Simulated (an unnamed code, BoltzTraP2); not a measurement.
# Sr2TeO (invented, started as CuAu-ordered zincblende): band edges, effective masses and transport, part 2 of 3

Wanted: the gap, valleys, effective masses and constant-relaxation-time transport of Sr2TeO (invented, started as CuAu-ordered zincblende).

unnamed code; DFT PBE, scalar-relativistic, plane waves, PAW.

So far, gap on the ground-state mesh (eV): step 2 (a first look on a coarse mesh) 1.49; step 3 (relaxing cell and atoms) 1.34.

**4. Relaxation**

Band edges move by tens of meV for each per cent of volume, so cell and ions are relaxed before anything is read from the bands.

File input.yaml:

```yaml
crystal:
  lattice:
    - [5.0321688965, 0.0, 0.0]
    - [0.0, 5.0321688965, 0.0]
    - [0.0, 0.0, 4.5986991546]
  atoms:
    - { symbol: O, position: [0.0, 0.0, 0.0] }
    - { symbol: Te, position: [0.5, 0.5, 0.5] }
    - { symbol: Sr, position: [0.0, 0.5, 0.002745056] }
    - { symbol: Sr, position: [0.5, 0.0, 0.997254944] }
kpoints:
  mp_grid: { grid: [6, 6, 6] }
hamiltonian:
  xc: pbe
scf:
  occupations: { method: gaussian, width: 0.02 }
output:
  forces: true
  stress: true
  eigenvalues: true
  write_density: true
  write_potential: true
  elf: true
  volumetric_format: npy
relax:
  adjacent_minimum: "off"
  f_tol: 0.005
  max_steps: 80
  cell: { stress_tol: 0.05 }
```

Run with:

```bash
$ dft run input.yaml --threads 2 --pin off --max-ram 5120MiB --backend cpu --events-out ev --progress --plain --runs-dir out
```

Numbers of over 12 decimals in the logs are rounded to 6 here.

What it wrote:

```text
[...]
Crystal: 4 atoms, lattice volume = 116.452 Å³
Basis set: ecut = 420 eV, 2291 PW (Γ), exchange–correlation on 72×72×64 points (8 copies of the dense FFT grid, shifted against one another)
Bands: 26, of which v1, the nominal top of the filled ones, is band 21 counted from 1 (20 counted from 0)
Symmetry: 8 space group operations
[...]
k-points: 40 of 216 (time reversal used)
[...]
SCF iter   1: F=—  HF=-14641.347933 eV  |F-HF|=—  |Δ(HF+E_count)|=         —  Δρ=2.50e-3  dr2=1.21e-2  ethr=1.77e-3  ⟨swp⟩=11.1  Hψ=6305  notcnv=0
[...]
SCF iter   7: F=-14641.348059 eV  HF=-14641.348059 eV  |F-HF|=2.41e-8  |Δ(HF+E_count)|=   2.81e-7  Δρ=6.39e-6  dr2=6.41e-8  ethr=2.38e-10  ⟨swp⟩=16.1  Hψ=9235  notcnv=0
SCF 1 converged in 7 iterations: F = -14641.348059 eV  dr2 = 6.41e-8
[...]
relax step   1: F+E_penalty+E_count = -14641.34805920 eV  Δ(F+E_penalty+E_count) = +0.000e0 eV  max|allowed force component| = 8.430e-3 eV/Å  Δτ_max = 0.0000 Å  P = -0.050 GPa  Ω = 116.452 Å³  (7 SCF iters, dr2 threshold 1.00e-7 eV, accepted)
Crystal: 4 atoms, lattice volume = 116.226 Å³
[...]
SCF iter   6: F=-14641.348374 eV  HF=-14641.348374 eV  |F-HF|=2.69e-9  |Δ(HF+E_count)|=   4.05e-8  Δρ=1.36e-6  dr2=3.73e-9  ethr=1.03e-10  ⟨swp⟩=10.6  Hψ=7773  notcnv=0
SCF 2 converged in 6 iterations: F = -14641.348374 eV  dr2 = 3.73e-9
relax step   2: F+E_penalty+E_count = -14641.34837382 eV  Δ(F+E_penalty+E_count) = -3.146e-4 eV  max|allowed force component| = 5.965e-3 eV/Å  Δτ_max = 0.0040 Å  P = +0.008 GPa  Ω = 116.226 Å³  energy of the carried Pulay correction = +1.615e-4 eV  (6 SCF iters, dr2 threshold 4.33e-8 eV, accepted)
Crystal: 4 atoms, lattice volume = 116.238 Å³
[...]
SCF iter   6: F=-14641.348405 eV  HF=-14641.348405 eV  |F-HF|=8.00e-11  |Δ(HF+E_count)|=   3.90e-9  Δρ=8.26e-7  dr2=5.55e-10  ethr=5.30e-12  ⟨swp⟩=7.7  Hψ=7112  notcnv=0
SCF 3 converged in 6 iterations: F = -14641.348405 eV  dr2 = 5.55e-10
relax step   3: F+E_penalty+E_count = -14641.34840546 eV  Δ(F+E_penalty+E_count) = -3.164e-5 eV  max|allowed force component| = 2.894e-3 eV/Å  Δτ_max = 0.0044 Å  P = +0.004 GPa  Ω = 116.238 Å³  energy of the carried Pulay correction = +1.528e-4 eV  (6 SCF iters, dr2 threshold 2.22e-9 eV, accepted)
[...]
SCF iter   1: F=—  HF=-14641.348459 eV  |F-HF|=—  |Δ(HF+E_count)|=         —  Δρ=1.18e-5  dr2=2.76e-8  ethr=8.09e-7  ⟨swp⟩=4.6  Hψ=9751  notcnv=0
eigensolver tolerance schedule: the retry pair's looser diagonalisation over-reported the residual by 12288.64 of it (diagonalisation noise at an unbounded share of the residual, at the tolerance the schedule requests for it); recorded, not acted on — ethr = c·dr2/N_el stays at c = 1.0e-1
[...]
SCF iter   2: F=—  HF=-14641.348244 eV  |F-HF|=—  |Δ(HF+E_count)|=   2.15e-4  Δρ=5.48e-6  dr2=9.50e-9  ethr=6.58e-11  ⟨swp⟩=4.0  Hψ=2904  notcnv=0
[...]
SCF iter   6: F=-14641.348244 eV  HF=-14641.348244 eV  |F-HF|=7.28e-12  |Δ(HF+E_count)|=  1.47e-10  Δρ=1.15e-7  dr2=4.25e-12  ethr=1.00e-12  ⟨swp⟩=7.5  Hψ=5592  notcnv=0
SCF 4 converged in 6 iterations: F = -14641.348244 eV  dr2 = 4.25e-12
relax step   4: F+E_penalty+E_count = -14641.34824397 eV  Δ(F+E_penalty+E_count) = +1.615e-4 eV  max|allowed force component| = 2.890e-3 eV/Å  Δτ_max = 0.0000 Å  P = +0.002 GPa  Ω = 116.238 Å³  stress off target by 5.72e-3 GPa  SCF on the basis re-selected at this cell (its energy is not comparable with the rows above)  (6 SCF iters)
basis re-selected at this cell: Δ(F+E_penalty+E_count) = +1.615e-4 eV, ΔP = -0.002 GPa vs the last step (what re-selecting the basis moved, of the pressure what is left beyond the Pulay correction that the steps carried, after the strain that the cell walked since its last selection, with what the two solves' SCF thresholds leave and, on support functions, any second-order correction that the steps lacked; it is no m [...]
SCF converged after 6 iterations
Free energy (F): -14641.348244 eV
[...]
Internal energy: -14641.348244 eV  (E = F + TS)
E sigma→0 (E₀):  -14641.348244 eV
Fermi energy:    7.084215 eV
[...]
--- Forces (eV/Å), atoms counted from 1 ---
  atom   1  O      0.00000000     0.00000000    -0.00000000
  atom   2  Te    -0.00000000    -0.00000000     0.00000000
  atom   3  Sr    -0.00000000    -0.00000000    -0.00289005
  atom   4  Sr    -0.00000000    -0.00000000     0.00289005
  max |Σ_I F_I| component: 3.52e-18 eV/Å
--- Stress (GPa, compression-positive) ---
        0.000125      -0.000000       0.000000
       -0.000000       0.000125      -0.000000
        0.000000      -0.000000       0.005721
  P = ⅓ Tr σ = 0.0020 GPa (0.020 kbar)
--- Band table (eV; the first three rows and the last of 40) ---
  k-point 0: bands = [... 17 lower, 5.5931, 6.3733, 6.3733, 6.4141, 7.7543, 9.2389, 9.3403, 9.5831, ... 1 higher]
  k-point 1: bands = [... 17 lower, 5.4030, 6.2365, 6.3119, 6.3119, 8.6630, 9.4016, 9.9551, 10.0034, ... 1 higher]
  k-point 2: bands = [... 17 lower, 5.1374, 6.0460, 6.2509, 6.2509, 9.5344, 9.9771, 11.0174, 11.5290, ... 1 higher]
  k-point 39: bands = [... 17 lower, 4.7530, 5.2118, 5.2118, 5.3717, 9.4129, 9.4129, 10.7129, 11.8374, ... 1 higher]
--- Relaxed structure (3 steps of the walk, 3 accepted, 1 SCFs on fresh bases) ---
[...]
cell:  # Å, volume = 116.2383 Å³
    - [5.033342, 0, 4.1852817895589163e-19]
    - [0, 5.033342, 0]
    - [3.8247626864817744e-19, 0, 4.588135]
  atoms:
    - { symbol: O, position: [0, 0, 0] }
    - { symbol: Te, position: [0.5, 0.5, 0.500000] }
    - { symbol: Sr, position: [0, 0.5, 0.00090652] }
    - { symbol: Sr, position: [0.5, 0, 0.999093] }
```

Run time: 27 s. Hardware: 2 threads of Intel Xeon Platinum 8259CL at 2.50GHz (Skylake/Cascade Lake), shared host; peak memory 0.49 GiB; 52 s of CPU time.

Step by step:

| step | energy less that of the first step (eV) | largest force component (eV/Å) | pressure (GPa) | volume (Å³) |
| --- | --- | --- | --- | --- |
| 1 | 0.0000 | 0.0084 | -0.05 | 116.45 |
| 2 | -0.0003 | 0.0060 | 0.01 | 116.23 |
| 3 | -0.0003 | 0.0029 | 0.00 | 116.24 |
| 4* | -0.0002 | 0.0029 | 0.00 | 116.24 |

Relaxation steps marked * repeat the geometry before them on a plane-wave basis chosen anew for their cell, so energy and pressure can jump there.

Forces are held to the 8 operations that the run works with; a distortion that breaks them can't arise in this run.

| conventional cell, symmetrised | before | after | change |
| --- | --- | --- | --- |
| a (Å) | 5.032 | 5.033 | +0.0 % |
| b (Å) | 5.032 | 5.033 | +0.0 % |
| c (Å) | 4.599 | 4.588 | -0.2 % |
| volume (Å³/atom) | 29.11 | 29.06 | -0.2 % |

The relaxed structure:

```xyz
4
Lattice="5.0333 0.0000 0.0000 0.0000 5.0333 0.0000 0.0000 0.0000 4.5881" Properties=species:S:1:pos:R:3 pbc="T T T"
O     0.0000    0.0000    0.0000
Te    2.5167    2.5167    2.2941
Sr    0.0000    2.5167    0.0042
Sr    2.5167    0.0000    4.5840
```

This step gave:

```yaml
free_energy: -14641.3482 eV
pressure: 0.001990 GPa
energy_per_atom: -3660.3371 eV
volume_per_atom: 29.06 Å³
gap_on_the_ground_state_mesh: 1.340 eV
direct_gap_on_the_ground_state_mesh: 1.340 eV
```

Electrostatic potential energy in the ab plane at fractional z = 0.000, with atoms of O and Sr within 0.2 Å of it. With pseudopotentials it is smooth inside the atoms' cores, unlike the true potential.

Ten even steps from '0' (-124 eV) to '9' (10 eV), each cell a mean:
```
67998510379997
89999855789999
99999988999999
99999999999999
78999999999987
14899999999973
01799999999850
03799999999851
57899999999985
89999999999998
99999999999999
99999877899999
78999731489997
57998500179986
```
Columns run along a (5.0 Å; values clipped at the 3rd and 97th percentile), rows up along b (5.0 Å). Atoms in or near the plane, at fractional coordinates: O at (0.00, 0.00), Sr at (0.00, 0.50), Sr at (0.50, 0.00).

Valence density in the ab plane at fractional z = 0.000, with atoms of O and Sr within 0.2 Å of it. It is the smooth field of the valence electrons, not physical close to the nuclei.

Values in e/Å³, 14 rows by 14 columns, each cell a mean:
```
5.5 2.7 0.7 0.3 0.6 1.8 2.6 2.3 2.4 1.1 0.3 0.4 1.4 4.2
1.7 0.9 0.4 0.2 0.3 0.9 1.8 2.0 1.4 0.6 0.2 0.2 0.6 1.4
0.4 0.3 0.2 0.1 0.1 0.3 0.5 0.6 0.4 0.2 0.1 0.1 0.2 0.4
0.4 0.3 0.1 0.1 0.0 0.1 0.1 0.1 0.1 0.1 0.1 0.1 0.2 0.3
1.3 0.9 0.3 0.1 0.0 0.0 0.1 0.1 0.0 0.0 0.1 0.2 0.6 1.1
2.5 2.1 0.9 0.2 0.1 0.0 0.0 0.0 0.0 0.0 0.1 0.4 1.4 2.4
1.6 2.5 1.3 0.3 0.1 0.0 0.1 0.1 0.0 0.1 0.1 0.6 2.0 2.3
2.3 2.4 1.1 0.3 0.1 0.0 0.0 0.1 0.0 0.1 0.1 0.5 1.8 2.6
2.0 1.4 0.5 0.1 0.1 0.0 0.0 0.0 0.0 0.0 0.1 0.3 0.9 1.8
0.7 0.4 0.2 0.1 0.0 0.1 0.1 0.1 0.1 0.0 0.0 0.1 0.3 0.6
0.3 0.2 0.1 0.1 0.1 0.1 0.3 0.3 0.2 0.1 0.1 0.1 0.2 0.3
0.9 0.5 0.2 0.1 0.2 0.5 1.1 1.3 0.9 0.3 0.1 0.2 0.4 0.7
3.6 1.8 0.5 0.2 0.4 1.4 2.4 2.5 2.1 0.9 0.3 0.3 0.9 2.7
6.9 3.6 0.9 0.3 0.7 2.0 2.3 1.6 2.5 1.3 0.4 0.4 1.7 5.5
```
Columns run along a (5.0 Å), rows up along b (5.0 Å). Atoms in or near the plane, at fractional coordinates: O at (0.00, 0.00), Sr at (0.00, 0.50), Sr at (0.50, 0.00).

ELF in the ab plane at fractional z = 0.000, with atoms of O and Sr within 0.2 Å of it. It is the smooth field of the valence electrons, not physical close to the nuclei.

Ten even steps from '0' (0.02) to '9' (0.84), each cell a mean:
```
79825963882498
99613999961389
44300477620134
22000011000012
98400000000268
79830000000698
07940011001793
48940011001796
99710000000499
54100000000035
22100144300012
87511799840368
99724987982499
49825940792497
```
Columns run along a (5.0 Å), rows up along b (5.0 Å). Atoms in or near the plane, at fractional coordinates: O at (0.00, 0.00), Sr at (0.00, 0.50), Sr at (0.50, 0.00).

**5. Tight relaxation**

The runs that follow take small differences, which need a base closer to rest than an ordinary relaxation gives.

File input.yaml:

```yaml
crystal:
  lattice:
    - [5.0333419836, 0.0, 0.0]
    - [0.0, 5.0333419836, 0.0]
    - [0.0, 0.0, 4.5881351078]
  atoms:
    - { symbol: O, position: [0.0, 0.0, 0.0] }
    - { symbol: Te, position: [0.5, 0.5, 0.5] }
    - { symbol: Sr, position: [0.0, 0.5, 0.0009065201] }
    - { symbol: Sr, position: [0.5, 0.0, 0.9990934799] }
kpoints:
  mp_grid: { grid: [6, 6, 6] }
hamiltonian:
  xc: pbe
scf:
  occupations: { method: fixed }
output:
  forces: true
  stress: true
  eigenvalues: true
relax:
  adjacent_minimum: "off"
  f_tol: 0.001
  max_steps: 60
  cell: { stress_tol: 0.01 }
```

What it wrote:

```text
[...]
Crystal: 4 atoms, lattice volume = 116.238 Å³
Basis set: ecut = 420 eV, 2291 PW (Γ), exchange–correlation on 72×72×64 points (8 copies of the dense FFT grid, shifted against one another)
Bands: 26, of which v1, the nominal top of the filled ones, is band 21 counted from 1 (20 counted from 0)
Symmetry: 8 space group operations
[...]
k-points: 40 of 216 (time reversal used)
[...]
--- Relaxed structure (3 steps of the walk, 3 accepted, 1 SCFs on fresh bases) ---
[...]
cell:  # Å, volume = 116.2395 Å³
    - [5.033157, 0, 0]
    - [0, 5.033157, 0.0]
    - [0, 0.0, 4.588522]
  atoms:
    - { symbol: O, position: [0, 0, 0] }
    - { symbol: Te, position: [0.500000, 0.500000, 0.500000] }
    - { symbol: Sr, position: [0, 0.500000, -4.186053289412744e-5] }
    - { symbol: Sr, position: [0.500000, 0, 1.000042] }
[key lines of the parts left out:]
SCF converged after 9 iterations
Free energy (F): -14641.348259 eV
Fermi energy:    6.413593 eV
P = ⅓ Tr σ = 0.0028 GPa (0.028 kbar)
```

Elapsed: 26 s, on 2 threads; peak memory 0.46 GiB.

Little changed from the start: no atom moved by 0.005 Å and no cell edge by 0.1 %.

Numbers from this step:

```yaml
free_energy: -14641.3483 eV
pressure: 0.002849 GPa
```

**6. Band mesh and path**

Transport needs the bands over the whole zone. They are solved at fixed density on 12×12×12 points, with empty bands.

File input.yaml:

```yaml
crystal:
  lattice:
    - [5.0331565091, 0.0, 0.0]
    - [0.0, 5.0331565091, 0.0]
    - [0.0, 0.0, 4.5885222706]
  atoms:
    - { symbol: O, position: [0.0, 0.0, 0.0] }
    - { symbol: Te, position: [0.5, 0.5, 0.5] }
    - { symbol: Sr, position: [0.0, 0.5, -4.18605e-05] }
    - { symbol: Sr, position: [0.5, 0.0, 1.0000418605] }
kpoints:
  mp_grid: { grid: [6, 6, 6] }
  band_path:
    path:
      - [[0.0, 0.0, 0.0], [0.0, 0.5, 0.0], [0.5, 0.5, 0.0], [0.0, 0.0, 0.0], [0.0, 0.0, 0.5], [0.0, 0.5, 0.5], [0.5, 0.5, 0.5], [0.0, 0.0, 0.5]]
      - [[0.0, 0.5, 0.0], [0.0, 0.5, 0.5]]
      - [[0.5, 0.5, 0.0], [0.5, 0.5, 0.5]]
    npoints: 8
hamiltonian:
  xc: pbe
scf:
  occupations: { method: gaussian, width: 0.01 }
  n_extra_bands: 10
output:
  eigenvalues: true
  boltztrap: { nscf_kmesh: [12, 12, 12] }
checkpoint:
  read: start.run
  write: ck
  compress: false
  write_wavefunctions: false
  write_every: 100000
```

What it wrote:

```text
Warning: checkpoint.read: basis.xc_grid differs: saved 2, current 1 (points along each axis for each point of the dense box; where the key is left out runs that use forces, runs that use the stress, dielectric runs by a finite field, finite-displacement phonons, runs of phonons.displacement_patterns under a GGA or a meta-GGA, phonons by method: dfpt, dielectric runs by the response, runs on support functions, runs on [...]
[...]
Crystal: 4 atoms, lattice volume = 116.239 Å³
Basis set: ecut = 420 eV, 2291 PW (Γ)
Bands: 31, of which v1, the nominal top of the filled ones, is band 21 counted from 1 (20 counted from 0)
Symmetry: 8 space group operations
[...]
k-points: 40 of 216 (time reversal used)
[...]
SCF iter   3: F=-14641.348376 eV  HF=-14641.348376 eV  |F-HF|=3.77e-10  |Δ(HF+E_count)|=   4.85e-9  Δρ=2.13e-6  dr2=2.50e-9  ethr=1.51e-11  ⟨swp⟩=1.1  Hψ=3131  notcnv=0
SCF 1 converged in 3 iterations: F = -14641.348376 eV  dr2 = 2.50e-9
[...]
NSCF: frozen V_eff on 75 k-points
[...]
SCF converged after 3 iterations
Free energy (F): -14641.348376 eV
[...]
Internal energy: -14641.348376 eV  (E = F + TS)
E sigma→0 (E₀):  -14641.348376 eV
Fermi energy:    7.083659 eV
[...]
--- Band table (eV; the first three rows and the last of 40) ---
  k-point 0: bands = [... 17 lower, 5.5926, 6.3729, 6.3729, 6.4136, 7.7537, 9.2389, 9.3402, 9.5834, ... 6 higher]
  k-point 1: bands = [... 17 lower, 5.4032, 6.2361, 6.3115, 6.3115, 8.6625, 9.4014, 9.9555, 10.0028, ... 6 higher]
  k-point 2: bands = [... 17 lower, 5.1376, 6.0456, 6.2504, 6.2504, 9.5341, 9.9766, 11.0175, 11.5281, ... 6 higher]
  k-point 39: bands = [... 17 lower, 4.7524, 5.2118, 5.2118, 5.3712, 9.4128, 9.4128, 10.7129, 11.8367, ... 6 higher]
```

It took 32 s on 2 threads; peak memory 0.64 GiB.

Numbers from this step:

```
free energy : -14641.3484 eV
```

The electronic bands at the labelled points (eV, zero at the Fermi level of the run; v1 is the highest filled band, c1 the lowest empty one):

| point | v4 | v3 | v2 | v1 | c1 | c2 | c3 | c4 |
| --- | --- | --- | --- | --- | --- | --- | --- | --- |
| Γ | -1.49 | -0.71 | -0.71 | -0.67 | 0.67 | 2.15 | 2.26 | 2.50 |
| halfway | -1.51 | -1.51 | -0.91 | -0.87 | 1.15 | 2.55 | 2.98 | 3.43 |
| X | -1.86 | -1.45 | -1.08 | -1.01 | 1.86 | 2.90 | 3.74 | 3.93 |
| halfway | -2.08 | -1.79 | -1.59 | -1.12 | 2.37 | 3.41 | 4.12 | 4.32 |
| M | -2.27 | -1.94 | -1.94 | -1.22 | 3.34 | 3.34 | 3.64 | 4.04 |
| halfway | -1.89 | -1.59 | -1.38 | -1.00 | 1.59 | 3.30 | 3.67 | 4.18 |
| Γ | -1.49 | -0.71 | -0.71 | -0.67 | 0.67 | 2.15 | 2.26 | 2.50 |
| halfway | -1.81 | -0.95 | -0.81 | -0.81 | 2.21 | 2.38 | 3.33 | 3.71 |
| Z | -2.07 | -1.11 | -0.85 | -0.85 | 2.52 | 4.33 | 4.37 | 4.99 |
| halfway | -1.99 | -1.48 | -0.95 | -0.89 | 2.99 | 4.04 | 4.19 | 4.55 |
| R | -2.02 | -1.90 | -1.04 | -0.74 | 2.95 | 3.61 | 3.63 | 4.67 |
| halfway | -2.13 | -1.89 | -1.73 | -1.12 | 2.60 | 3.00 | 3.67 | 4.87 |
| A | -2.33 | -1.87 | -1.87 | -1.71 | 2.33 | 2.33 | 3.63 | 4.75 |
| halfway | -1.96 | -1.60 | -1.59 | -0.99 | 2.89 | 3.66 | 3.90 | 4.78 |
| Z | -2.07 | -1.11 | -0.85 | -0.85 | 2.52 | 4.33 | 4.37 | 4.99 |
| jump to X | -1.86 | -1.45 | -1.08 | -1.01 | 1.86 | 2.90 | 3.74 | 3.93 |
| halfway | -2.03 | -1.69 | -1.06 | -0.96 | 2.89 | 3.63 | 3.82 | 4.03 |
| R | -2.02 | -1.90 | -1.04 | -0.74 | 2.95 | 3.61 | 3.63 | 4.67 |
| jump to M | -2.27 | -1.94 | -1.94 | -1.22 | 3.34 | 3.34 | 3.64 | 4.04 |
| halfway | -2.41 | -1.91 | -1.91 | -1.48 | 3.05 | 3.05 | 3.65 | 4.58 |
| A | -2.33 | -1.87 | -1.87 | -1.71 | 2.33 | 2.33 | 3.63 | 4.75 |

The path shows a direct gap of 1.34 eV (valence top at Γ, conduction bottom at Γ).

**7. Curvature at the band edges**

Central differences along 13 directions give the curvature at each extremum. Two step lengths are used, which the caption names.

input.yaml, the sections that differ from step 6:

```yaml
kpoints:
  mp_grid: { grid: [6, 6, 6] }
output:
  eigenvalues: true
  eigenstates:
    kpoints:
      - [0.0, 0.0, 0.0]
      - [0.006408414, 0.0, 0.0]
      - [0.0, 0.006408414, 0.0]
      - [0.0, 0.0, 0.005842288]
      - [0.004531433, 0.004531433, 0.0]
      - [0.004531433, -0.004531433, 0.0]
      - [0.004531433, 0.0, 0.004131121]
      - [0.004531433, 0.0, -0.004131121]
      [... 151 more points cut here ...]
# crystal, hamiltonian, scf, checkpoint: as in step 6
```

What it wrote:

```text
[...]
Crystal: 4 atoms, lattice volume = 116.239 Å³
Basis set: ecut = 420 eV, 2291 PW (Γ)
Bands: 31, of which v1, the nominal top of the filled ones, is band 21 counted from 1 (20 counted from 0)
Symmetry: 8 space group operations
[...]
k-points: 40 of 216 (time reversal used)
[...]
SCF iter   3: F=-14641.348376 eV  HF=-14641.348376 eV  |F-HF|=3.77e-10  |Δ(HF+E_count)|=   4.85e-9  Δρ=2.13e-6  dr2=2.50e-9  ethr=1.51e-11  ⟨swp⟩=1.1  Hψ=3131  notcnv=0
SCF 1 converged in 3 iterations: F = -14641.348376 eV  dr2 = 2.50e-9
[...]
SCF converged after 3 iterations
Free energy (F): -14641.348376 eV
[...]
Internal energy: -14641.348376 eV  (E = F + TS)
E sigma→0 (E₀):  -14641.348376 eV
Fermi energy:    7.083659 eV
[...]
--- Band table (eV; the first three rows and the last of 40) ---
  k-point 0: bands = [... 17 lower, 5.5926, 6.3729, 6.3729, 6.4136, 7.7537, 9.2389, 9.3402, 9.5834, ... 6 higher]
  k-point 1: bands = [... 17 lower, 5.4032, 6.2361, 6.3115, 6.3115, 8.6625, 9.4014, 9.9555, 10.0028, ... 6 higher]
  k-point 2: bands = [... 17 lower, 5.1376, 6.0456, 6.2504, 6.2504, 9.5341, 9.9766, 11.0175, 11.5281, ... 6 higher]
  k-point 39: bands = [... 17 lower, 4.7524, 5.2118, 5.2118, 5.3712, 9.4128, 9.4128, 10.7129, 11.8367, ... 6 higher]
```

Run time: 25 s. Hardware: 2 threads; peak memory 0.59 GiB.

This step gave:

```yaml
gap: 1.340 eV
least_direct_gap_at_the_extrema: 1.340 eV
```

Principal masses from central differences at 0.008 and 0.03 1/Å; none where several bands meet, where no mass tensor could be fitted or where the gap at the point is too small for a parabola. Band extrema:

| band | point | k1 | k2 | k3 | valleys in the zone | degeneracy | E - E_VBM (eV) | direct gap there (eV) | m1 (m_e) | m2 (m_e) | m3 (m_e) | DOS mass of one valley (m_e) | conductivity mass (m_e) | non-parabolicity (1/eV) |
| --- | --- | --- | --- | --- | --- | --- | --- | --- | --- | --- | --- | --- | --- | --- |
| conduction | Γ | 0 | 0 | 0 | 1 | 1 | 1.34 | 1.34 | 0.129 | 0.724 | 0.724 | 0.407 | 0.285 | - |
| valence | Γ | 0 | 0 | 0 | 1 | 1 | 0 | 1.34 | 0.517 | 1.3 | 1.3 | 0.956 | 0.863 | - |
| valence | R | 0 | -0.5 | -0.5 | 2 | 1 | -0.0722 | 3.689 | 0.817 | 1.04 | 2.51 | 1.29 | 1.16 | - |

Cartesian directions of the cell. Directional masses, by row:

| band | point | branch from the edge | offset from the edge (eV) | m along 100 (m_e) | m along 010 (m_e) | m along 001 (m_e) | m along 110 (m_e) | m along 101 (m_e) | m along 011 (m_e) | m along 111 (m_e) |
| --- | --- | --- | --- | --- | --- | --- | --- | --- | --- | --- |
| conduction | Γ | 1 | 0 | 0.724 | 0.724 | 0.129 | 0.724 | 0.219 | 0.219 | 0.285 |
| valence | Γ | 1 | 0 | 1.26 | 1.26 | 0.495 | 1.25 | 0.755 | 0.755 | 0.878 |
| valence | Γ | 2 | 0.0407 | 1.4 | 1.4 | 2.32 | 0.812 | 1.74 | 1.74 | 1.04 |
| valence | Γ | 3 | 0.0407 | 0.292 | 0.292 | 2.32 | 0.344 | 0.517 | 0.517 | 0.479 |
| valence | R | 1 | 0 | 0.817 | 2.56 | 1.06 | 1.24 | 0.916 | 1.46 | 1.16 |

The band alignment (eV, zero at the valence-band maximum):

|  | energy (eV) |
| --- | --- |
| conduction Γ | 1.34 |
| valence Γ | 0.00 |
| valence Γ | -0.04 |
| valence Γ | -0.04 |
| valence R | -0.07 |

The refined gap is 1.340 eV, within a few meV of the value on the ground-state mesh. Spin–orbit coupling is left out, and with these heavy atoms it can move the edges and change the masses.

(Continued in part 3 of 3.)

[Launcher and loader lines and one remark on files are left out of these logs.]

[Logs are printed without paths, hosts, clocks, repeated set-up lines and the standing remarks that a program may print on its own settings, such as how far it seeks lower states.]

[Hosts, paths, dates, database ids (printed as entryN), source tags and the programs' standing remarks are cut or masked in the printed files.]
